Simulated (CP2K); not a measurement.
## Core excitations of 2-aminothiophene

Where do the core excitations of 2-aminothiophene lie (S L₂,₃ edge), and which settings decide that?

Main program and level: CP2K 2026.2; linear-response TDDFT with core-valence separation, all-electron GAPW.

### 1. Starting point

Bond lengths: N1–C2 1.349 Å, C2–C3 1.377 Å, C3–C4 1.426 Å, C4–C5 1.377 Å, C2–S6 1.710 Å, C5–S6 1.710 Å, N1–H7 1.015 Å, N1–H8 1.016 Å, C3–H9 1.082 Å, C4–H10 1.083 Å, C5–H11 1.081 Å. Angles: N1–C2–C3 127.1°, N1–C2–S6 121.4°, C3–C2–S6 111.5°, C2–N1–H7 119.7°, C2–N1–H8 117.8°, H7–N1–H8 113.4°, C2–C3–C4 112.5°, C2–C3–H9 123.4°, C4–C3–H9 124.1°, C3–C4–C5 111.8°, C3–C4–H10 124.7°, C5–C4–H10 123.5°, C4–C5–S6 111.9°, C4–C5–H11 127.9°.

### 2. Geometry

The start structure is a rough guess, built from the bonding pattern.

run.inp reads:

```
&GLOBAL
  PROJECT mol
  RUN_TYPE GEO_OPT
  PRINT_LEVEL LOW
  PREFERRED_DIAG_LIBRARY SCALAPACK
&END GLOBAL
&MOTION
  &GEO_OPT
    OPTIMIZER BFGS
    MAX_ITER 60
    MAX_FORCE 6.0E-4
    MAX_DR 6.0E-3
    RMS_DR 3.0E-3
  &END GEO_OPT
&END MOTION
&FORCE_EVAL
  &DFT
    BASIS_SET_FILE_NAME BASIS_MOLOPT_UZH
    POTENTIAL_FILE_NAME POTENTIAL_UZH
    CHARGE 0
    &MGRID
      CUTOFF 320
      REL_CUTOFF 40
    &END MGRID
    &SCF
      EPS_SCF 1.0E-6
      MAX_SCF 60
    &END SCF
    &XC
      &XC_FUNCTIONAL PBE
      &END XC_FUNCTIONAL
    &END XC
  &END DFT
  &SUBSYS
    &CELL
      ABC 13 13 13
      PERIODIC XYZ
    &END CELL
    &TOPOLOGY
      &CENTER_COORDINATES
      &END CENTER_COORDINATES
    &END TOPOLOGY
    &COORD
      N     2.085500    0.091300   -0.173700
      C     0.745700    0.157400   -0.035500
      C    -0.177100   -0.783800   -0.434300
      C    -1.516100   -0.397000   -0.131800
      C    -1.566700    0.831100    0.488400
      S    -0.008700    1.504600    0.698900
      H     2.531300   -0.807600   -0.326800
      H     2.650700    0.733200    0.374600
      H     0.091000   -1.709800   -0.926400
      H    -2.394200   -0.988000   -0.360200
      H    -2.441500    1.368600    0.826900
    &END COORD
    &KIND N
      BASIS_SET TZV2P-MOLOPT-PBE-GTH-q5
      POTENTIAL GTH-PBE-q5
    &END KIND
    &KIND C
      BASIS_SET TZV2P-MOLOPT-PBE-GTH-q4
      POTENTIAL GTH-PBE-q4
    &END KIND
    &KIND S
      BASIS_SET TZV2P-MOLOPT-PBE-GTH-q6
      POTENTIAL GTH-PBE-q6
    &END KIND
    &KIND H
      BASIS_SET TZV2P-MOLOPT-PBE-GTH-q1
      POTENTIAL GTH-PBE-q1
    &END KIND
  &END SUBSYS
&END FORCE_EVAL
```

Started as:

```
OMP_NUM_THREADS=2 cp2k.psmp -i run.inp -o run.out
```

Numbers of over 12 decimals in the logs are rounded to 6 here.

What it wrote:

```text
 [... set-up and first SCF ...]
    16 DIIS/Diag.  0.58E-06    1.5     0.00000075       -45.8558001208 -1.22E-11
  *** SCF run converged in    16 steps ***
  Electronic density on regular grids:        -32.0000000000       -0.0000000000
  Core density on regular grids:               31.9999999975       -0.0000000025
  Total charge density on r-space grids:       -0.0000000025
  Total charge density g-space grids:          -0.0000000025
  Overlap energy of the core charge distribution:               2.24542e-06
[...]
Total charge density on r-space grids:       -0.0000000023
  Total charge density g-space grids:          -0.0000000023
  Overlap energy of the core charge distribution:               2.03467e-06
  Self energy of the core charge distribution:               -109.378829
  Core Hamiltonian energy:                                     31.882853
  Hartree energy:                                              45.165529
  Exchange-correlation energy:                                -13.528805
  Total energy:                                               -45.859251
 ENERGY| Total FORCE_EVAL ( QS ) energy [hartree]            -45.859251
```

The job ended after 7.7 min (2 threads of Arm Neoverse V1, shared host; peak memory 1.2 GiB).

The optimisation converged. Bond lengths (Å): N1–C2 1.400, C2–C3 1.381, C2–S6 1.738, C3–C4 1.426, C4–C5 1.372, C5–S6 1.731, N–H 1.017, C–H 1.085 to 1.089.

### 3. S L₂,₃ edge, PBEh(45%), aug-cc-pVDZ

One atom of each bonding pattern is excited: S6 (bonded to 2 C).

run.inp reads:

```
&GLOBAL
  PROJECT mol
  RUN_TYPE ENERGY
  PRINT_LEVEL LOW
  PREFERRED_DIAG_LIBRARY SCALAPACK
&END GLOBAL
&FORCE_EVAL
  &DFT
    BASIS_SET_FILE_NAME EMSL_BASIS_SETS
    POTENTIAL_FILE_NAME POTENTIAL
    AUTO_BASIS RI_XAS MEDIUM
    CHARGE 0
    &MGRID
      CUTOFF 300
      REL_CUTOFF 50
      NGRIDS 5
    &END MGRID
    &QS
      METHOD GAPW
    &END QS
    &POISSON
      PERIODIC NONE
      PSOLVER WAVELET
    &END POISSON
    &SCF
      SCF_GUESS ATOMIC
      EPS_SCF 1.0E-07
      MAX_SCF 60
    &END SCF
    &RELATIVISTIC
      METHOD ZORA
      ZORA_TYPE MP
      TRANSFORMATION ATOM
    &END RELATIVISTIC
    &XC
      &XC_FUNCTIONAL
        &HYB_GGA_XC_PBEH
          _BETA 0.45
        &END HYB_GGA_XC_PBEH
      &END XC_FUNCTIONAL
      &HF
        FRACTION 0.45
        &MEMORY
          MAX_MEMORY 4800
        &END MEMORY
      &END HF
    &END XC
    &XAS_TDP
      &DONOR_STATES
        DEFINE_EXCITED BY_INDEX
        ATOM_LIST 6
        STATE_TYPES 2p
        N_SEARCH 10
        LOCALIZE
      &END DONOR_STATES
      TAMM_DANCOFF T
      N_EXCITED 16
      EXCITATIONS RCS_SINGLET
      EXCITATIONS RCS_TRIPLET
      SOC
      GRID S 150 200
      &KERNEL
        RI_REGION 3
        &XC_FUNCTIONAL
          &HYB_GGA_XC_PBEH
            _BETA 0.45
          &END HYB_GGA_XC_PBEH
        &END XC_FUNCTIONAL
        &EXACT_EXCHANGE
          FRACTION 0.45
        &END EXACT_EXCHANGE
      &END KERNEL
    &END XAS_TDP
    &LOCALIZE
    &END LOCALIZE
  &END DFT
  &SUBSYS
    &CELL
      ABC 14 14 14
      PERIODIC NONE
    &END CELL
    &TOPOLOGY
      &CENTER_COORDINATES
      &END CENTER_COORDINATES
    &END TOPOLOGY
    &COORD
      N     2.139198    0.160094   -0.228646
      C     0.753097    0.162851   -0.029882
      C    -0.173539   -0.783719   -0.419942
      C    -1.512811   -0.389740   -0.130044
      C    -1.598709    0.838133    0.476559
      S    -0.030513    1.541119    0.681982
      H     2.505031   -0.764677   -0.442168
      H     2.677157    0.590482    0.519706
      H     0.101449   -1.724874   -0.893034
      H    -2.383206   -1.003779   -0.353595
      H    -2.477154    1.374113    0.819064
    &END COORD
    &KIND N
      BASIS_SET aug-cc-pVDZ
      POTENTIAL ALL
    &END KIND
    &KIND C
      BASIS_SET aug-cc-pVDZ
      POTENTIAL ALL
    &END KIND
    &KIND S
      BASIS_SET aug-cc-pVDZ
      POTENTIAL ALL
    &END KIND
    &KIND H
      BASIS_SET aug-cc-pVDZ
      POTENTIAL ALL
    &END KIND
  &END SUBSYS
&END FORCE_EVAL
```

What it wrote:

```text
[banner, memory and clock lines left out]
 [... set-up lines ...]
 [... banner ...]
 TOTAL NUMBERS AND MAXIMUM NUMBERS
  Total number of            - Atomic kinds:                                   4
                             - Atoms:                                         11
                             - Shell sets:                                    73
                             - Shells:                                        81
                             - Primitive Cartesian functions:                144
                             - Cartesian basis functions:                    199
                             - Spherical basis functions:                    187
  Maximum angular momentum of the orbital basis functions:                     2
 SCF PARAMETERS         Density guess:                                    ATOMIC
                        max_scf:                                              60
                        max_scf_history:                                       0
                        max_diis:                                              4
                        eps_scf:                                        1.00E-07
                        eps_scf_history:                                0.00E+00
                        eps_diis:                                       1.00E-01
                        eps_eigval:                                     1.00E-05
                        level_shift [a.u.]:                             0.000000
                        Mixing method:                           DIRECT_P_MIXING
                        No outer SCF
 Extrapolation method: initial_guess
 Number of electrons:                                                         52
 Number of occupied orbitals:                                                 26
 Number of molecular orbitals:                                                26
 Number of orbital functions:                                                187
 Number of independent orbital functions:                                    187
 SCF WAVEFUNCTION OPTIMIZATION
  Step     Update method      Time    Convergence         Total energy    Change
     1 P_Mix/Diag. 0.40E+00   19.5     1.54900688      -611.5615335363 -6.12E+02
     2 P_Mix/Diag. 0.40E+00    3.7     0.93818532      -610.6063645976  9.55E-01
     3 P_Mix/Diag. 0.40E+00    3.7     0.59551789      -610.1670170922  4.39E-01
     4 P_Mix/Diag. 0.40E+00    3.7     0.37030634      -609.9540346524  2.13E-01
     5 P_Mix/Diag. 0.40E+00    3.8     0.22706970      -609.8450357767  1.09E-01
     6 P_Mix/Diag. 0.40E+00    3.8     0.13771618      -609.7866087534  5.84E-02
     7 P_Mix/Diag. 0.40E+00    3.8     0.08269138      -609.7541489723  3.25E-02
     8 DIIS/Diag.  0.16E-02    3.8     0.04650672      -609.7356451913  1.85E-02
     9 DIIS/Diag.  0.16E-03    3.8     0.00014871      -609.7093734784  2.63E-02
    10 DIIS/Diag.  0.12E-03    3.8     0.00094862      -609.7093735141 -3.58E-08
    11 DIIS/Diag.  0.11E-03    3.8     0.00040125      -609.7093736635 -1.49E-07
    12 DIIS/Diag.  0.10E-04    3.7     0.00002392      -609.7093736932 -2.97E-08
    13 DIIS/Diag.  0.37E-05    3.7     0.00000579      -609.7093736935 -3.62E-10
    14 DIIS/Diag.  0.13E-05    3.7     0.00000325      -609.7093736936 -5.06E-11
    15 DIIS/Diag.  0.15E-05    3.7     0.00000196      -609.7093736936 -1.93E-12
    16 DIIS/Diag.  0.25E-06    3.7     0.00000038      -609.7093736936 -3.64E-12
    17 DIIS/Diag.  0.26E-06    3.7     0.00000023      -609.7093736936  1.14E-13
    18 DIIS/Diag.  0.23E-07    3.7     0.00000002      -609.7093736936  3.41E-13
  *** SCF run converged in    18 steps ***
  Electronic density on regular grids:        -35.7302909884       16.2697090116
  Core density on regular grids:               52.0000000000       -0.0000000000
  Hard and soft densities (Lebedev):         -221.3512812202     -205.0815728730
  Total Rho_soft + Rho1_hard - Rho1_soft      -51.9999993356
  Total charge density (r-space):               0.0000006644
  Total Rho_soft + Rho0_soft (g-space):         0.0000007801
  Overlap energy of the core charge distribution:               7.72299e-06
  Self energy of the core charge distribution:               -343.246425
  Core Hamiltonian energy:                                   -264.322990
  Hartree energy:                                             112.472788
  Exchange-correlation energy:                                 -9.901025
  Hartree-Fock Exchange energy:                               -24.359711
  GAPW| Exc from hard and soft atomic rho1:                   -21.574255
  GAPW| local Eh = 1 center integrals:                        -58.777763
  Total energy:                                              -609.709374
  !===========================================================================!
  !                              XAS TDP                                      !
  !    Starting TDDFPT driven X-rays absorption spectroscopy calculations     !
  !===========================================================================!
  # Create and initialize the XAS_TDP environment
 LOCALIZE| The spread relative to a set of orbitals is computed
 LOCALIZE| Orbitals to be localized: Those with index between          1 and       10
 LOCALIZE| Spread defined by the Berry phase operator
 LOCALIZE| Optimal unitary transformation generated by Jacobi algorithm
  XAS_TDP| Reference calculation: Restricted Closed-Shell Kohn-Sham
  XAS_TDP| Tamm-Dancoff Approximation (TDA): On
  XAS_TDP| Transition Dipole Representation: VELOCITY
  XAS_TDP| EPS_PGF_XAS: 1.0E-05 (= EPS_PGF_ORB)
  XAS_TDP| EPS_FILTER: 1.0E-10
  XAS_TDP| Radial Grid(s) Info: Kind,  na,  nr
                                   S, 150, 200
  XAS_TDP| RI Region's Radius:  3.00 Ang
  XAS_TDP| XC Kernel Functional(s) used for the kernel:
 [... set-up lines ...]
  XAS_TDP| Exact Exchange Kernel: Yes
  EXACT_EXCHANGE| Scale: 0.450
  EXACT_EXCHANGE| Potential : Coulomb
  EXACT_EXCHANGE| EPS_SCREENING: 1.0E-08
  XAS_TDP| Overlap matrix occupation:  1.00
  # Localizing core orbitals for better identification
    Spread Functional     sum_in -w_i ln(|z_in|^2)    sum_in w_i(1-|z_in|^2)
                          sum_in w_i(1-|z_in|^2)/n
    Initial Spread (Berry) :                 1.5027622862        1.4996868233
                                             0.1499686823
    Localization by iterative Jacobi rotation
    Localization  for spin   1 converged in   3130 iterations
    Spread Functional     sum_in -w_i ln(|z_in|^2)    sum_in w_i(1-|z_in|^2)
                          sum_in w_i(1-|z_in|^2)/n
    Total Spread (Berry) :                   1.2726393855        1.2707321051
                                             0.1270732105
  # Diagonalize localized MOs wrt the KS matrix in the subspace of each excited
    atom for better donor state identification.
  # Assign the relevant subset of the   10  lowest energy MOs to excited atoms
                    Associated    Associated        Distance to   MO spread (Ang^2)
  Spin  MO index    atom index     atom kind    MO center (Ang)   -w_i ln(|z_ij|^2)
     1         1             6             S          4.342E-06           3.564E-03
     1         7             6             S          1.982E-03           7.640E-02
     1         8             6             S          2.112E-04           6.826E-02
     1         9             6             S          1.862E-03           6.819E-02
     1        10             6             S          5.308E-05           6.807E-02
  # Integrating the xc kernel on the atomic grids ...
      Excited atom, natoms in RI_REGION:
                 6                    8
  # Computing the RI 3-center Coulomb integrals ...
  # Computing the RI 3-center Exchange integrals for batch    1(/   1) of 1 atoms of kind: S
  # Start of calculations for donor state of type 2p for atom   6 of kind S
    The following localized MO(s) have been associated with the donor state(s)
    based on the overlap with the components of a minimal STO basis:
                                             Spin   MO index     overlap(sum)
                                                1          8          1.60294
                                                1          9          1.48810
                                                1         10          1.38035
    The next best overlap for spin 1 is 0.01326 for MO with index    7
    Mulliken population analysis retricted to the associated MO(s) yields:
                                                  Spin  MO index     charge
                                                     1         8      1.003
                                                     1         9      1.002
                                                     1        10      1.000
    Calculations done:
    First singlet XAS excitation energy (eV):                164.657703
    First triplet XAS excitation energy (eV):                164.411284
    First SOC XAS excitation energy (eV):                    164.072967
  !===========================================================================!
  !     End of TDDFPT driven X-rays absorption spectroscopy calculations      !
  !===========================================================================!
 ENERGY| Total FORCE_EVAL ( QS ) energy [hartree]           -609.709374
```

Elapsed: 94 s, on 2 threads; peak memory 2.2 GiB; 2.7 min of CPU time.

187 basis functions. The leading line of an atom is its first one with 35 % of the strongest within 2.5 eV of its lowest line over the strength cut. The first lines with a strength over 0.0003, states within 0.01 eV together:

| atom | energy (eV) | states | strength, one atom |
| --- | --- | --- | --- |
| S6 (bonded to 2 C) | 164.23 | 2 | 0.0021 |
|  | 164.43 | 1 | 0.0010 |
|  | 164.81 | 2 | 0.0005 |
|  | 164.92 | 1 | 0.0009 |
|  | 165.34 | 1 | 0.0016 |
|  | 165.57 | 1 | 0.0025 |
|  | 165.98 | 1 | 0.0006 |

Broadened with Gaussians of full width 0.5 eV, alike atoms added (oscillator strength per eV; rows of zeros left out):

| E (eV) | sum |
| --- | --- |
| 164.00 | 0.003 |
| 164.25 | 0.005 |
| 164.50 | 0.005 |
| 164.75 | 0.003 |
| 165.00 | 0.003 |
| 165.25 | 0.005 |
| 165.50 | 0.007 |
| 165.75 | 0.010 |
| 166.00 | 0.019 |
| 166.25 | 0.014 |
| 166.50 | 0.007 |
| 166.75 | 0.007 |
| 167.00 | 0.013 |
| 167.25 | 0.018 |
| 167.50 | 0.010 |
| 167.75 | 0.008 |
| 168.00 | 0.010 |
| 168.25 | 0.009 |
| 168.50 | 0.005 |
| 168.75 | 0.003 |
| 169.00 | 0.004 |
| 169.25 | 0.004 |
| 169.50 | 0.003 |
| 169.75 | 0.001 |
| 170.00 | 0.001 |
| 170.25 | 0.001 |

### 4. GW2X correction, S L₂,₃ edge

Changed: GW2X switched on. The orbitals of the earlier run with this functional and basis are copied in, so most of the SCF is skipped.

Changes to run.inp since step 3:

```diff
@@ -25,3 +25,3 @@
     &SCF
-      SCF_GUESS ATOMIC
+      SCF_GUESS RESTART
       EPS_SCF 1.0E-07
@@ -72,2 +72,4 @@
       &END KERNEL
+      &GW2X
+      &END GW2X
     &END XAS_TDP
```

What it wrote:

```text
 [... SCF ...]
 Total energy:                                              -609.709374
 [...]
  # Start of calculations for donor state of type 2p for atom   6 of kind S
    The following localized MO(s) have been associated with the donor state(s)
    based on the overlap with the components of a minimal STO basis:
                                             Spin   MO index     overlap(sum)
                                                1          8          1.60294
                                                1          9          1.48810
                                                1         10          1.38035
    The next best overlap for spin 1 is 0.01326 for MO with index    7
    Mulliken population analysis retricted to the associated MO(s) yields:
                                                  Spin  MO index     charge
                                                     1         8      1.003
                                                     1         9      1.002
                                                     1        10      1.000
    - GW2X correction for donor MO with spin  1 and MO index    8:
                             iteration                convergence (eV)
                                     1                        9.167024
                                     2                        1.092695
                                     3                        0.006972
      Final GW2X shift for this donor MO (eV):   2.953520
    - GW2X correction for donor MO with spin  1 and MO index    9:
                             iteration                convergence (eV)
                                     1                        9.174833
[...]
Final GW2X shift for this donor MO (eV):   3.013480
    - GW2X correction for donor MO with spin  1 and MO index   10:
                             iteration                convergence (eV)
[...]
2                        1.109556
                                     3                        0.007215
      Final GW2X shift for this donor MO (eV):   3.019547
    Calculations done:
    First singlet XAS excitation energy (eV):                167.677148
    First triplet XAS excitation energy (eV):                167.366132
    First SOC XAS excitation energy (eV):                    167.044485
    Ionization potentials for XPS (GW2X + SOC):              172.069102
                                                             171.019714
                                                             170.928529
  !===========================================================================!
  !     End of TDDFPT driven X-rays absorption spectroscopy calculations      !
  !===========================================================================!
 ENERGY| Total FORCE_EVAL ( QS ) energy [hartree]           -608.007074
```

Run time: 32 s. Hardware: 2 threads; peak memory 2.3 GiB; 55 s of CPU time.

The closing ENERGY line (-608.007 Ha) differs from the SCF total energy (-609.709 Ha); it is printed after the GW2X step and isn't used here.

The lowest line over the strength cut lies at 167.24 eV, against 164.23 eV (PBEh(45%), aug-cc-pVDZ).

Core ionisation energies at this level: S6 170.93/171.02/172.07 eV; the 2p½ level lies 1.09 eV above the 2p3/2 pair.

[end of part 1 of 2]

[Banner, clock and machine lines of the logs are left out without a mark of their own.]

[Logs are printed without paths, hosts, clocks, repeated set-up lines and the standing remarks that a program may print on its own settings, such as how far it seeks lower states.]

[Hosts, paths, dates, database ids (printed as entryN), source tags and the programs' standing remarks are cut or masked in the printed files.]
